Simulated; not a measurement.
## SnPb (model cell, started as NiAs type): relaxing the cell for a phonon run

Wanted: the relaxed cell of SnPb (model cell, started as NiAs type).

Program: an electronic-structure code. Level of theory: DFT LDA, scalar-relativistic, plane waves, PAW; PAW set soft_1. Results are calculated unless marked as measured.

The structure was built from a prototype and need not be the compound's stable phase.

### 1. Set-up

It takes space group P6_3/mmc (No. 194, hexagonal). The conventional cell has a = 4.081 Å, b = 4.081 Å, c = 6.530 Å, α = 90.00°, β = 90.00°, γ = 120.00°. Pb has 6 Sn at 2.87 Å nearest. Nearest to Sn lie 6 Pb at 2.87 Å. Farther neighbours are not listed.

### 2. Probe on a coarse mesh

A quick single point on a coarse mesh tells whether the cell has a gap and how far it is from rest, which sets the k mesh and smearing that follow.

input.yaml reads:

```yaml
crystal:
  lattice:
    - [4.08107, 0.0, 0.0]
    - [-2.04053, 3.53431, 0.0]
    - [0.0, 0.0, 6.52971]
  atoms:
    - { symbol: Pb, position: [0.0, 0.0, 0.0] }
    - { symbol: Pb, position: [0.0, 0.0, 0.5] }
    - { symbol: Sn, position: [0.333333, 0.666667, 0.25] }
    - { symbol: Sn, position: [0.666667, 0.333333, 0.75] }
kpoints:
  mp_grid: { grid: [6, 6, 4] }
hamiltonian:
  xc: lda
  pseudopotentials: { kind: paw, paw: { folder: soft_1 }, xc_functional: pbe }
scf:
  occupations: { method: gaussian, width: 0.1 }
output:
  forces: true
  stress: true
  eigenvalues: true
```

Command:

```console
> dft run input.yaml --threads 4 --pin off --max-ram 10240MiB --backend cpu --events-out ev --progress --plain --runs-dir out
```

Numbers of over 12 decimals in the logs are rounded to 6 here.

The program printed:

```text
[...]
k-point 0: bands = [... 24 lower, 13.2509, 13.2509, 14.6211, 15.3441, 15.3441, 15.9078, 16.8399, 16.8399, ... 2 higher]
  k-point 1: bands = [... 24 lower, 13.4914, 13.4914, 14.7228, 14.9456, 14.9456, 15.6270, 16.9349, 16.9349, ... 2 higher]
  k-point 2: bands = [... 24 lower, 14.1428, 14.1428, 14.1428, 14.1428, 15.0948, 15.0948, 17.3113, 17.3113, ... 2 higher]
  k-point 20: bands = [... 24 lower, 8.8961, 8.8961, 13.2549, 13.2549, 14.9964, 14.9964, 16.2331, 16.2331, ... 2 higher]
[key lines of the parts left out:]
SCF converged after 7 iterations
Free energy (F): -34965.469653 eV
Fermi energy:    13.991736 eV
P = ⅓ Tr σ = 22.2511 GPa (222.511 kbar)
```

It took 1.1 s on 4 threads of Arm Neoverse V1, shared host; peak memory 0.41 GiB.

Numbers from this step:

```yaml
pressure: 22.25 GPa
volume_per_atom: 23.55 Å³
gap_on_the_k_mesh: 0 eV
```

The coarse mesh shows no gap and a pressure of 22.3 GPa.

### 3. Rough relaxation

The start is far from rest, so a relaxation with loose tolerances brings it close first.

Edit input.yaml of step 2 so:

```diff
@@ -21 +21,6 @@
   eigenvalues: true
+relax:
+  adjacent_minimum: "off"
+  f_tol: 0.05
+  max_steps: 80
+  cell: { stress_tol: 0.5 }
```

The program printed:

```text
[...]
Crystal: 4 atoms, lattice volume = 94.183 Å³
Basis set: ecut = 420 eV, 1809 PW (Γ)
Bands: 34, of which v1, the nominal top of the filled ones, is band 28 counted from 1 (27 counted from 0)
Symmetry: 24 space group operations
[...]
k-points: 21 of 144
[...]
F+E_penalty+E_count = -34966.90837047 eV   max|allowed force component| = 4.626e-18 eV/Å   (the final SCF, on the basis selected at the relaxed cell)
  cell:  # Å, volume = 120.5168 Å³
    - [4.433979, -3.136382535456443e-6, 0.0]
    - [-2.216987, 3.839940, 0.0]
    - [0.0, 0.0, 7.078313]
  atoms:
    - { symbol: Pb, position: [0, 0, 0] }
    - { symbol: Pb, position: [0, 0, 0.5] }
    - { symbol: Sn, position: [0.333333, 0.666667, 0.25] }
    - { symbol: Sn, position: [0.666667, 0.333333, 0.750000] }
[key lines of the parts left out:]
SCF converged after 5 iterations
Free energy (F): -34966.908370 eV
Fermi energy:    9.922056 eV
P = ⅓ Tr σ = 0.0289 GPa (0.289 kbar)
```

It took 6.4 s on 4 threads; peak memory 0.42 GiB; 24 s of CPU time.

The steps of the relaxation:

```tsv
step	energy less that of the first step (eV)	largest force component (eV/Å)	pressure (GPa)	volume (Å³)
1	0.0000	0.0000	22.25	94.18
2	-1.1146	0.0000	8.28	106.30
3	-1.4002	0.0000	2.36	115.49
4	-1.4337	0.0000	0.43	119.50
5	-1.4350	0.0000	0.00	120.52
6*	-1.4387	0.0000	0.03	120.52
```

Relaxation steps marked * repeat the geometry before them on a plane-wave basis chosen anew for their cell, so energy and pressure can jump there.

The run keeps the 24 symmetry operations that it works with, so distortions that break them were not tested.

```tsv
conventional cell, symmetrised	before	after	change
a (Å)	4.081	4.434	+8.6 %
b (Å)	4.081	4.434	+8.6 %
c (Å)	6.530	7.078	+8.4 %
volume (Å³/atom)	23.55	30.13	+28.0 %
```

Numbers from this step:

```yaml
pressure: 0.02889 GPa
volume_per_atom: 30.13 Å³
```

In this step the volume went from 23.55 to 30.13 Å³/atom.

### 4. Bringing the structure to rest

The cell and atoms are relaxed, since residual forces and stress would shift the frequencies.

input.yaml, the sections that differ from step 3:

```yaml
crystal:
  lattice:
    - [4.433979448, -3.1364e-06, 0.0]
    - [-2.2169870078, 3.83994041, 0.0]
    - [0.0, 0.0, 7.078312847]
  atoms:
    - { symbol: Pb, position: [0.0, 0.0, 0.0] }
    - { symbol: Pb, position: [0.0, 0.0, 0.5] }
    - { symbol: Sn, position: [0.3333333333, 0.6666666667, 0.25] }
    - { symbol: Sn, position: [0.6666666667, 0.3333333333, 0.75] }
kpoints:
  mp_grid: { grid: [12, 12, 6] }
relax:
  adjacent_minimum: "off"
  f_tol: 0.005
  max_steps: 80
  cell: { stress_tol: 0.05 }
# hamiltonian, scf, output: as in step 3
```

The program printed:

```text
[...]
Crystal: 4 atoms, lattice volume = 120.517 Å³
Basis set: ecut = 420 eV, 2333 PW (Γ)
Bands: 34, of which v1, the nominal top of the filled ones, is band 28 counted from 1 (27 counted from 0)
[... 1 set-up line as in the run before ...]
[...]
k-points: 76 of 864
[...]
SCF iter   1: F=—  HF=-34967.293679 eV  |F-HF|=—  |Δ(HF+E_count)|=         —  Δρ=2.12e-2  dr2=1.04e0  ethr=3.10e-3  ⟨swp⟩=7.7  Hψ=12324  notcnv=0  defer=1
[...]
SCF iter   8: F=-34966.885201 eV  HF=-34966.885201 eV  |F-HF|=2.16e-9  |Δ(HF+E_count)|=   6.10e-9  Δρ=2.29e-6  dr2=6.03e-9  ethr=1.79e-10  ⟨swp⟩=11.5  Hψ=12924  notcnv=0
SCF 1 converged in 8 iterations: F = -34966.885201 eV  dr2 = 6.03e-9
[...]
relax step   1: F+E_penalty+E_count = -34966.88520141 eV  Δ(F+E_penalty+E_count) = +0.000e0 eV  max|allowed force component| = 4.915e-18 eV/Å  Δτ_max = 0.0000 Å  P = +0.140 GPa  Ω = 120.517 Å³  (8 SCF iters, dr2 threshold 1.00e-7 eV, accepted)
Crystal: 4 atoms, lattice volume = 120.988 Å³
[...]
SCF iter   5: F=-34966.885416 eV  HF=-34966.885416 eV  |F-HF|=5.17e-10  |Δ(HF+E_count)|=   3.14e-9  Δρ=1.14e-6  dr2=1.16e-9  ethr=2.70e-10  ⟨swp⟩=6.4  Hψ=9885  notcnv=0
SCF 2 converged in 5 iterations: F = -34966.885416 eV  dr2 = 1.16e-9
relax step   2: F+E_penalty+E_count = -34966.88541571 eV  Δ(F+E_penalty+E_count) = -2.143e-4 eV  max|allowed force component| = 3.469e-18 eV/Å  Δτ_max = 0.0000 Å  P = -0.080 GPa  Ω = 120.988 Å³  energy of the carried Pulay correction = -5.078e-5 eV  (5 SCF iters, dr2 threshold 1.51e-7 eV, accepted)
Crystal: 4 atoms, lattice volume = 120.855 Å³
[...]
SCF iter   4: F=-34966.885605 eV  HF=-34966.885605 eV  |F-HF|=9.02e-10  |Δ(HF+E_count)|=   4.16e-9  Δρ=2.73e-6  dr2=1.51e-8  ethr=5.52e-11  ⟨swp⟩=6.8  Hψ=10661  notcnv=0
SCF 3 converged in 4 iterations: F = -34966.885605 eV  dr2 = 1.51e-8
relax step   3: F+E_penalty+E_count = -34966.88560531 eV  Δ(F+E_penalty+E_count) = -1.896e-4 eV  max|allowed force component| = 8.674e-18 eV/Å  Δτ_max = 0.0000 Å  P = -0.048 GPa  Ω = 120.855 Å³  energy of the carried Pulay correction = -3.633e-5 eV  (4 SCF iters, dr2 threshold 3.09e-8 eV, accepted)
[...]
relax step   4: F+E_penalty+E_count = -34966.89616075 eV  Δ(F+E_penalty+E_count) = -1.056e-2 eV  max|allowed force component| = 7.633e-17 eV/Å  Δτ_max = 0.0000 Å  P = +0.774 GPa  Ω = 117.183 Å³  energy of the carried Pulay correction = +3.737e-4 eV  (7 SCF iters, dr2 threshold 1.78e-8 eV, accepted)
[...]
relax step   5: F+E_penalty+E_count = -34966.92017746 eV  Δ(F+E_penalty+E_count) = -2.402e-2 eV  max|allowed force component| = 4.626e-17 eV/Å  Δτ_max = 0.0000 Å  P = +1.058 GPa  Ω = 115.377 Å³  energy of the carried Pulay correction = +5.844e-4 eV  (6 SCF iters, dr2 threshold 4.00e-7 eV, accepted)
[...]
relax step   6: F+E_penalty+E_count = -34966.92959631 eV  Δ(F+E_penalty+E_count) = -9.419e-3 eV  max|allowed force component| = 1.342e-16 eV/Å  Δτ_max = 0.0000 Å  P = -0.208 GPa  Ω = 117.584 Å³  energy of the carried Pulay correction = +3.337e-4 eV  (5 SCF iters, dr2 threshold 4.00e-7 eV, accepted)
[...]
relax step   7: F+E_penalty+E_count = -34966.93062591 eV  Δ(F+E_penalty+E_count) = -1.030e-3 eV  max|allowed force component| = 6.014e-17 eV/Å  Δτ_max = 0.0000 Å  P = +0.003 GPa  Ω = 117.229 Å³  energy of the carried Pulay correction = +3.735e-4 eV  (5 SCF iters, dr2 threshold 3.58e-7 eV, accepted)
[...]
relax step   8: F+E_penalty+E_count = -34966.92689580 eV  Δ(F+E_penalty+E_count) = +3.730e-3 eV  max|allowed force component| = 5.435e-17 eV/Å  Δτ_max = 0.0000 Å  P = -0.344 GPa  Ω = 118.502 Å³  energy of the carried Pulay correction = +2.290e-4 eV  (6 SCF iters, dr2 threshold 1.16e-8 eV, rejected (line search))
[...]
relax step   9: F+E_penalty+E_count = -34966.93077844 eV  Δ(F+E_penalty+E_count) = -1.525e-4 eV  max|allowed force component| = 8.384e-17 eV/Å  Δτ_max = 0.0000 Å  P = +0.005 GPa  Ω = 117.296 Å³  energy of the carried Pulay correction = +3.657e-4 eV  (9 SCF iters, accepted)
[...]
SCF iter   5: F=-34966.931548 eV  HF=-34966.931548 eV  |F-HF|=1.46e-11  |Δ(HF+E_count)|=  2.18e-10  Δρ=1.05e-7  dr2=1.36e-11  ethr=1.00e-12  ⟨swp⟩=4.9  Hψ=8949  notcnv=0
SCF 10 converged in 5 iterations: F = -34966.931548 eV  dr2 = 1.36e-11
relax step  10: F+E_penalty+E_count = -34966.93154794 eV  Δ(F+E_penalty+E_count) = -7.695e-4 eV  max|allowed force component| = 6.939e-17 eV/Å  Δτ_max = 0.0000 Å  P = +0.015 GPa  Ω = 117.296 Å³  stress off target by 3.45e-2 GPa  SCF on the basis re-selected at this cell (its energy is not comparable with the rows above)  (5 SCF iters)
[...]
SCF converged after 5 iterations
Free energy (F): -34966.931548 eV
[...]
Internal energy: -34966.919911 eV  (E = F + TS)
E sigma→0 (E₀):  -34966.925729 eV
Entropy (-TS):   -0.011637 eV (-2.909 meV/atom)
Fermi energy:    10.278112 eV
[...]
--- Stress (GPa, compression-positive) ---
        0.005690      -0.000000       0.000000
       -0.000000       0.005690       0.000000
        0.000000       0.000000       0.034491
  P = ⅓ Tr σ = 0.0153 GPa (0.153 kbar)
--- Band table (eV; the first three rows and the last of 76) ---
  k-point 0: bands = [... 24 lower, 8.9611, 11.0089, 11.0089, 12.4549, 12.4549, 13.2811, 13.2811, 13.3459, ... 2 higher]
  k-point 1: bands = [... 24 lower, 9.6504, 11.0711, 11.0711, 12.2589, 12.2589, 12.9017, 13.4493, 13.4493, ... 2 higher]
  k-point 2: bands = [... 24 lower, 10.6554, 11.2527, 11.2527, 11.8943, 11.8943, 12.2665, 13.7534, 13.7534, ... 2 higher]
  k-point 75: bands = [... 24 lower, 6.5890, 6.5890, 8.7262, 8.7262, 10.4451, 10.4451, 11.1318, 11.1318, ... 2 higher]
--- Relaxed structure (9 steps of the walk, 8 accepted, 1 SCFs on fresh bases) ---
[...]
cell:  # Å, volume = 117.2958 Å³
    - [4.118305, -2.9131046342339863e-6, 0]
    - [-2.059150, 3.566558, 0]
    - [0, 0, 7.985734]
  atoms:
    - { symbol: Pb, position: [0, 0, 0] }
    - { symbol: Pb, position: [0, 0, 0.5] }
    - { symbol: Sn, position: [0.333333, 0.666667, 0.25] }
    - { symbol: Sn, position: [0.666667, 0.333333, 0.75] }
```

Wall time 44 s (4 threads); peak memory 0.61 GiB.

Relaxation path:

```tsv
step	energy less that of the first step (eV)	largest force component (eV/Å)	pressure (GPa)	volume (Å³)
1	0.0000	0.0000	0.14	120.52
2	-0.0002	0.0000	-0.08	120.99
3	-0.0004	0.0000	-0.05	120.85
4	-0.0110	0.0000	0.77	117.18
5	-0.0350	0.0000	1.06	115.38
6	-0.0444	0.0000	-0.21	117.58
7	-0.0454	0.0000	0.00	117.23
8	-0.0417	0.0000	-0.34	118.50
9	-0.0456	0.0000	0.00	117.30
10*	-0.0463	0.0000	0.02	117.30
```

Relaxation steps marked * repeat the geometry before them on a plane-wave basis chosen anew for their cell, so energy and pressure can jump there. Relaxation step 8 was tried and not accepted.

Forces are held to the 24 operations that the run works with; a distortion that breaks them can't arise in this run.

```tsv
cell as run	before	after	change
a (Å)	4.434	4.118	-7.1 %
b (Å)	4.434	4.118	-7.1 %
c (Å)	7.078	7.986	+12.8 %
volume (Å³/atom)	30.13	29.32	-2.7 %
```

Final coordinates:

```xyz
4
Lattice="4.1183 0.0000 0.0000 -2.0591 3.5666 0.0000 0.0000 0.0000 7.9857" Properties=species:S:1:pos:R:3 pbc="T T T"
Pb    0.0000    0.0000    0.0000
Pb    0.0000    0.0000    3.9929
Sn    0.0000    2.3777    1.9964
Sn    2.0592    1.1889    5.9893
```

Numbers from this step:

| Quantity | Value |
| --- | --- |
| pressure | 0.01529 GPa |
| volume per atom | 29.32 Å³ |

In this step the volume went from 30.13 to 29.32 Å³/atom.

### 5. Relaxing to small forces for the phonons

Phonons need a cell at rest on their own settings, so the relaxation is repeated with tight tolerances on forces and stress, using the mesh and the filling of the phonon run that follows.

input.yaml, the sections that differ from step 4:

```yaml
crystal:
  lattice:
    - [4.1183047491, -2.9131e-06, 0.0]
    - [-2.0591498517, 3.5665579898, 0.0]
    - [0.0, 0.0, 7.9857342856]
  atoms:
    - { symbol: Pb, position: [0.0, 0.0, 0.0] }
    - { symbol: Pb, position: [0.0, 0.0, 0.5] }
    - { symbol: Sn, position: [0.3333333333, 0.6666666667, 0.25] }
    - { symbol: Sn, position: [0.6666666667, 0.3333333333, 0.75] }
scf:
  occupations: { method: methfessel_paxton, width: 0.2 }
relax:
  adjacent_minimum: "off"
  f_tol: 0.001
  max_steps: 60
  cell: { stress_tol: 0.01 }
# kpoints, hamiltonian, output: as in step 4
```

The program printed:

```text
[...]
Crystal: 4 atoms, lattice volume = 117.296 Å³
Basis set: ecut = 420 eV, 2259 PW (Γ)
Bands: 34, of which v1, the nominal top of the filled ones, is band 28 counted from 1 (27 counted from 0)
[... 1 set-up line as in the run before ...]
[...]
k-points: 76 of 864
[...]
--- Relaxed structure (4 steps of the walk, 4 accepted, 1 SCFs on fresh bases) ---
[...]
cell:  # Å, volume = 117.1617 Å³
    - [4.106142, -2.9045146481459913e-6, 0.0]
    - [-2.053068, 3.556025, 0.0]
    - [0.0, 0.0, 8.023932]
  atoms:
    - { symbol: Pb, position: [0, 0, 0.0] }
    - { symbol: Pb, position: [0, 0, 0.5] }
    - { symbol: Sn, position: [0.333333, 0.666667, 0.25] }
    - { symbol: Sn, position: [0.666667, 0.333333, 0.75] }
[key lines of the parts left out:]
SCF converged after 6 iterations
Free energy (F): -34966.926273 eV
Fermi energy:    10.295929 eV
P = ⅓ Tr σ = 0.0086 GPa (0.086 kbar)
```

The job ended after 19 s (4 threads; peak memory 0.59 GiB; 72 s of CPU time).

Step by step:

```tsv
step	energy less that of the first step (eV)	largest force component (eV/Å)	pressure (GPa)	volume (Å³)
1	0.0000	0.0000	0.00	117.30
2	-0.0001	0.0000	0.01	117.24
3	-0.0002	0.0000	-0.01	117.22
4	-0.0002	0.0000	0.01	117.16
5*	-0.0002	0.0000	0.01	117.16
```

Relaxation steps marked * repeat the geometry before them on a plane-wave basis chosen anew for their cell, so energy and pressure can jump there.

Forces are held to the 24 operations that the run works with; a distortion that breaks them can't arise in this run.

```tsv
conventional cell, symmetrised	before	after	change
a (Å)	4.118	4.106	-0.3 %
b (Å)	4.118	4.106	-0.3 %
c (Å)	7.986	8.024	+0.5 %
volume (Å³/atom)	29.32	29.29	-0.1 %
```

Final coordinates:

```cif
data_structure
_symmetry_space_group_name_H-M 'P 1'
_symmetry_Int_Tables_number 1
_cell_length_a 4.1061
_cell_length_b 4.1061
_cell_length_c 8.0239
_cell_angle_alpha 90.000
_cell_angle_beta 90.000
_cell_angle_gamma 120.000
_cell_volume 117.16
loop_
_atom_site_label
_atom_site_type_symbol
_atom_site_fract_x
_atom_site_fract_y
_atom_site_fract_z
_atom_site_occupancy
Pb1 Pb 0.00000 0.00000 0.00000 1
Pb2 Pb 0.00000 0.00000 0.50000 1
Sn3 Sn 0.33333 0.66667 0.25000 1
Sn4 Sn 0.66667 0.33333 0.75000 1
```

This step gave:

```
pressure        : 0.008575 GPa
volume per atom : 29.29 Å³
```

The forces vanish by symmetry and the pressure is 0.009 GPa, within the tolerances set. The cell now holds 29.29 Å³/atom.

### 6. What came out

| Quantity | Value |
| --- | --- |
| space group after relaxation (within 0.01 Å) | P6_3/mmc |
| lattice constant a | 4.106 Å |
| lattice constant b | 4.106 Å |
| lattice constant c | 8.024 Å |
| volume per atom | 29.3 Å³ |

**Reading.** The forces vanish by symmetry and the pressure is 0.009 GPa, within the tolerances set. The cell now holds 29.29 Å³/atom. The relaxation keeps the symmetry of its start, so it says nothing on stability against lower symmetry. Spin-orbit coupling is left out, which can matter for the heavy elements here. The PAW files were made for PBE and serve the other functionals too. The starting cell was built on a prototype and not taken from a measurement, so the phase need not exist.

[Logs are printed without paths, hosts, clocks, repeated set-up lines and the standing remarks that a program may print on its own settings, such as how far it seeks lower states.]

[Hosts, paths, dates, database ids (printed as entryN), source tags and the programs' standing remarks are cut or masked in the printed files.]
